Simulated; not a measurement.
**LaBi (honeycomb monolayer): band edges against the vacuum level**

Aim: where the band edges of LaBi (honeycomb monolayer) lie below the vacuum, level by level.

Program: an electronic-structure code. Level of theory: density functionals and G0W0, plane waves, PAW, Coulomb interaction cut off across the vacuum. Results are calculated unless marked as measured.

This is a report of a sequence of runs, with most program output left out.

**1. The starting structure**

The cell holds 2 atoms: 1 La and 1 Bi. Its edges and angles: a = 5.405 Å, b = 5.405 Å, c = 23.200 Å, α = 90.0°, β = 90.0°, γ = 120.0°. Vacuum lies along c.

The structure was relaxed with PBE. The runs that relaxed it are not among those shown. Spin-orbit coupling is left out unless a step names it. The default PAW set here is soft_2. Its files were made with PBE. The Coulomb interaction is cut off across the vacuum.

**2. PBE, 3×3×1 mesh**

Levels along a band path, at the cheap level, show where the edges lie and whether the meshes to come will hold them.

This step: DFT, PBE, plane waves, PAW.

Input file input.yaml:

```yaml
crystal:
  lattice:
    - [5.4052815204, 0.0, 0.0]
    - [-2.7026407602, 4.6811111113, 0.0]
    - [0.0, 0.0, 23.2]
  atoms:
    - { symbol: La, position: [0.3333333333, 0.6666666667, 0.4995783289] }
    - { symbol: Bi, position: [0.6666666667, 0.3333333333, 0.5004216711] }
  periodic: [true, true, false]
kpoints:
  mp_grid: { grid: [3, 3, 1] }
  band_path:
    path:
      - [0, 0, 0]
      - [0.5, 0, 0]
      - [0.3333333333333, 0.3333333333333, 0]
      - [0, 0, 0]
    npoints: 10
hamiltonian:
  xc: pbe
scf:
  occupations: { method: fermi_dirac, width: 0.02 }
  n_extra_bands: 4
output:
  eigenvalues: true
  forces: true
  stress: true
  write_density: true
  write_potential: true
  elf: true
  volumetric_format: npy
```

Started as:

```bash
> dft run input.yaml --threads 4 --pin off --max-ram 13824MiB --backend cpu --events-out ev --progress --plain --runs-dir out
```

Elapsed: 5.2 s, on 4 threads of Arm Neoverse V1, shared host; peak memory 0.75 GiB; 18 s of CPU time.

This step gave:

| Item | Value |
| --- | --- |
| filled bands | 13 |
| gap | 1.267 eV |
| valence top at | k = (0.433, 0.133, 0.000) |
| conduction bottom at | Γ |
| least direct gap | 1.411 eV |
| cell height | 23.2 Å |
| thickness between outer atoms | 0.01957 Å |
| ionisation potential (top face) | 4.034 eV |
| electron affinity (top face) | 2.767 eV |

The gap is indirect, with the least direct gap 0.14 eV higher.

Table of planar mean of the electrostatic potential energy by height above the sheet's middle:

```csv
height above the sheet's middle (Å),planar mean of the electrostatic potential energy (eV)
-6.96,-0.0289
-6.53,-0.0289
-6.24,-0.0290
-5.80,-0.0290
-5.51,-0.0291
-5.08,-0.0295
-4.64,-0.0305
-4.35,-0.0319
-3.92,-0.0367
-3.62,-0.0436
-3.19,-0.0667
-2.75,-0.125
-2.46,-0.208
-2.03,-0.482
-1.74,-0.870
-1.30,-2.19
-0.87,-5.88
-0.58,-10.7
-0.14,-15.9
0.14,-16.0
0.58,-10.8
0.87,-5.84
1.30,-2.14
1.74,-0.812
2.03,-0.422
2.46,-0.148
2.75,-0.0660
3.19,-0.00805
3.62,0.0147
3.92,0.0214
4.35,0.0260
4.64,0.0274
5.08,0.0284
5.51,0.0287
5.80,0.0288
6.24,0.0289
6.53,0.0289
6.96,0.0289
```

**3. HSE06, 3×3×1 mesh**

HSE06 mixes in a quarter of exact exchange at short range. Exchange couples all pairs of k points, which makes a full band path dear, so levels are read on the mesh and at chosen points.

This step: DFT, HSE06, plane waves, PAW.

Input file input.yaml:

```yaml
crystal:
  lattice:
    - [5.4052815204, 0.0, 0.0]
    - [-2.7026407602, 4.6811111113, 0.0]
    - [0.0, 0.0, 23.2]
  atoms:
    - { symbol: La, position: [0.3333333333, 0.6666666667, 0.4995783289] }
    - { symbol: Bi, position: [0.6666666667, 0.3333333333, 0.5004216711] }
  periodic: [true, true, false]
kpoints:
  mp_grid: { grid: [3, 3, 1] }
  band_path:
    path:
      - [0.0, 0.0, 0.0]
      - [0.5, 0.0, 0.0]
      - [0.3333333333, 0.3333333333, 0.0]
      - [0.4333333333, 0.1333333333, 0.0]
    npoints: 1
hamiltonian:
  xc: hse06
scf:
  occupations: { method: fixed }
  n_extra_bands: 4
  convergence: { dr2_threshold: 1.0e-10 }
output:
  eigenvalues: true
```

It took 61 s on 4 threads; peak memory 1.4 GiB.

Numbers from this step:

* gap: 1.934 eV
* valence top at: M
* conduction bottom at: Γ
* least direct gap: 1.983 eV
* cell height: 23.2 Å
* thickness between outer atoms: 0.01957 Å
* ionisation potential (top face): 4.470 eV
* electron affinity (top face): 2.536 eV
* exact-exchange fraction: 0.25

The gap stands +0.67 eV against PBE, and the valence top moves to (0.500, 0.000, 0.000).

**4. PBE0, 3×3×1 mesh**

PBE0 differs from HSE06 by long-range exchange, so the pair shows what that tail is worth.

This step: DFT, PBE0, plane waves, PAW.

input.yaml, as its differences from that of step 3:

```diff
@@ -19,3 +19,3 @@
 hamiltonian:
-  xc: hse06
+  xc: pbe0
 scf:
@@ -23,3 +23,2 @@
   n_extra_bands: 4
-  convergence: { dr2_threshold: 1.0e-10 }
 output:
```

Elapsed: 58 s, on 4 threads; peak memory 1.4 GiB.

This step gave:

* gap: 2.583 eV
* valence top at: M
* conduction bottom at: Γ
* least direct gap: 2.672 eV
* ionisation potential (top face): 4.787 eV
* electron affinity (top face): 2.204 eV

The gap stands +1.32 eV against PBE, and the valence top moves to (0.500, 0.000, 0.000).

**5. G0W0@PBE, 141 bands, 3×3×1 mesh**

Now the one-shot GW correction: screening in the RPA, then the self-energy of the levels asked for.

This step: G0W0 on PBE, plane waves, PAW.

Input file input.yaml:

```yaml
crystal:
  lattice:
    - [5.4052815204, 0.0, 0.0]
    - [-2.7026407602, 4.6811111113, 0.0]
    - [0.0, 0.0, 23.2]
  atoms:
    - { symbol: La, position: [0.3333333333, 0.6666666667, 0.4995783289] }
    - { symbol: Bi, position: [0.6666666667, 0.3333333333, 0.5004216711] }
  periodic: [true, true, false]
kpoints:
  mp_grid: { grid: [3, 3, 1] }
hamiltonian:
  xc: pbe
scf:
  occupations: { method: fixed }
gw:
  n_empty_bands: 128
  ecut_chi: 21.0
  qp_bands: [v2, c2]
  qp_kpoints: band_edges
  screening: { model: contour_deformation }
```

Run time: 13 s. Hardware: 4 threads; peak memory 1.3 GiB.

Numbers from this step:

| Item | Value |
| --- | --- |
| bands summed | 141 |
| plane waves in the screening matrix | 125 |
| G0W0 gap on the mesh | 2.551 eV |
| k of the valence top | 0.3333, 0.3333, 0 |
| k of the conduction bottom | 0, 0, 0 |
| starting gap on the mesh | 1.284 eV |
| least direct G0W0 gap on the computed points | 2.776 eV |

The gap on the mesh goes from 1.28 eV to 2.55 eV, a correction of +1.27 eV. Between the two edge states, bare exchange in place of the xc potential would open the gap by 6.33 eV, and correlation takes back 5.06 eV.

**6. G0W0@PBE, 375 bands, 3×3×1 mesh**

Bands and screening cutoff are moved together, since each hides the error of the other.

input.yaml, as its differences from that of step 5:

```diff
@@ -16,4 +16,4 @@
 gw:
-  n_empty_bands: 128
-  ecut_chi: 21.0
+  n_empty_bands: 362
+  ecut_chi: 42.0
   qp_bands: [v2, c2]
```

The job ended after 62 s (4 threads; peak memory 3.5 GiB; 3.8 min of CPU time).

Numbers from this step:

```
bands summed                                 : 375
plane waves in the screening matrix          : 355
G0W0 gap on the mesh                         : 2.627 eV
k of the valence top                         : 0.3333, 0.3333, 0
k of the conduction bottom                   : 0, 0, 0
starting gap on the mesh                     : 1.284 eV
least direct G0W0 gap on the computed points : 2.816 eV
```

Against the run with 3×3×1 mesh, 128 empty bands, screening to 21 eV, the gap moves by +0.08 eV.

**7. G0W0@PBE, 793 bands, 3×3×1 mesh**

input.yaml, as its differences from that of step 6:

```diff
@@ -15,5 +15,6 @@
   occupations: { method: fixed }
+  convergence: { dr2_threshold: 1.0e-10 }
 gw:
-  n_empty_bands: 362
-  ecut_chi: 42.0
+  n_empty_bands: 780
+  ecut_chi: 70.0
   qp_bands: [v2, c2]
```

Elapsed: 5 min, on 4 threads; peak memory 8.5 GiB; 19 min of CPU time.

This step gave:

- bands summed: 793
- plane waves in the screening matrix: 799
- G0W0 gap on the mesh: 2.703 eV
- k of the valence top: 0.3333, 0.3333, 0
- k of the conduction bottom: 0, 0, 0
- starting gap on the mesh: 1.284 eV
- least direct G0W0 gap on the computed points: 2.853 eV

Against the run with 3×3×1 mesh, 362 empty bands, screening to 42 eV, the gap moves by +0.08 eV.

**8. G0W0@PBE, 1447 bands, 3×3×1 mesh**

input.yaml, as its differences from that of step 7:

```diff
@@ -15,6 +15,5 @@
   occupations: { method: fixed }
-  convergence: { dr2_threshold: 1.0e-10 }
 gw:
-  n_empty_bands: 780
-  ecut_chi: 70.0
+  n_empty_bands: 1434
+  ecut_chi: 105.0
   qp_bands: [v2, c2]
```

Wall time 14 min (4 threads); peak memory 7.4 GiB.

Numbers from this step:

```yaml
bands_summed: 1447
plane_waves_in_the_screening_matrix: 1449
g0w0_gap_on_the_mesh: 2.753 eV
k_of_the_valence_top: 0.3333, 0.3333, 0
k_of_the_conduction_bottom: 0, 0, 0
starting_gap_on_the_mesh: 1.284 eV
least_direct_g0w0_gap_on_the_computed_points: 2.878 eV
```

Against the run with 3×3×1 mesh, 780 empty bands, screening to 70 eV, the gap moves by +0.05 eV.

**9. Edges on one scale**

Energies in eV below the vacuum level of the top face. Times are wall times on 4 threads of Arm Neoverse V1, shared host, good to a factor of about two.

```csv
level,mesh,ionisation potential,electron affinity,difference,time
PBE,3×3×1,4.03,2.77,1.27,5.2 s
HSE06,3×3×1,4.47,2.54,1.93,61 s
PBE0,3×3×1,4.79,2.20,2.58,58 s
"G0W0@PBE, 141 bands",3×3×1,4.29,1.74,2.55,13 s
"G0W0@PBE, 375 bands",3×3×1,4.54,1.91,2.63,62 s
"G0W0@PBE, 793 bands",3×3×1,4.72,2.02,2.70,5 min
"G0W0@PBE, 1447 bands",3×3×1,4.83,2.07,2.75,14 min
```

**10. Outcome**

```
PBE                                            : IP 4.03 eV, EA 2.77 eV
HSE06                                          : IP 4.47 eV, EA 2.54 eV
PBE0                                           : IP 4.79 eV, EA 2.20 eV
G0W0@PBE, 1447 bands (short of the band limit) : IP 4.83 eV, EA 2.07 eV
estimated G0W0 limit                           : IP 4.96 eV, EA 2.15 eV
known limits                                   : not at the basis limit; f levels unsure; coarse mesh for a sheet; no spin-orbit coupling
```

What this shows: From 141 to 1447 bands the ionisation potential grows by +0.54 eV while the gap changes by +0.20 eV. A line in one over the bands estimates limits of 4.96 eV and 2.15 eV; the pair below gives 4.88 eV for the first, so the estimate is still climbing and is likely low. The sheet has a dipole: the vacuum levels of its two faces differ (by 0.06 eV in one of the runs), so the bottom face's values shift. Absolute G0W0 levels, the valence edge above all, usually converge more slowly with bands than the gap, and all values hold for this one mesh. Where an edge is built on 6p states of lead, bismuth or thallium, scalar-relativistic gaps usually stand too wide, by a few tenths to over one eV. Empty 4f levels lie among the conduction bands. Their place in the start is unsure; it enters the screening, and the edge itself where they lie low. The mesh in the plane is coarse for a sheet; gap and any exciton binding can still move on denser ones. The many-body steps are scalar-relativistic: spin-orbit coupling is not in them.

[Paths, hosts, dates, memory and timing lines, banners, echoed tables and standing remarks are left out of the program output.]

[Logs are printed without paths, hosts, clocks, repeated set-up lines and the standing remarks that a program may print on its own settings, such as how far it seeks lower states.]

[Runs of the session that timed out or met a known fault of the program may be left out.]

[Cells called generated may have been cut or substituted from an entry of the Crystallography Open Database or the Materials Project.]

[Hosts, paths, dates, database ids (printed as entryN), source tags and the programs' standing remarks are cut or masked in the printed files.]
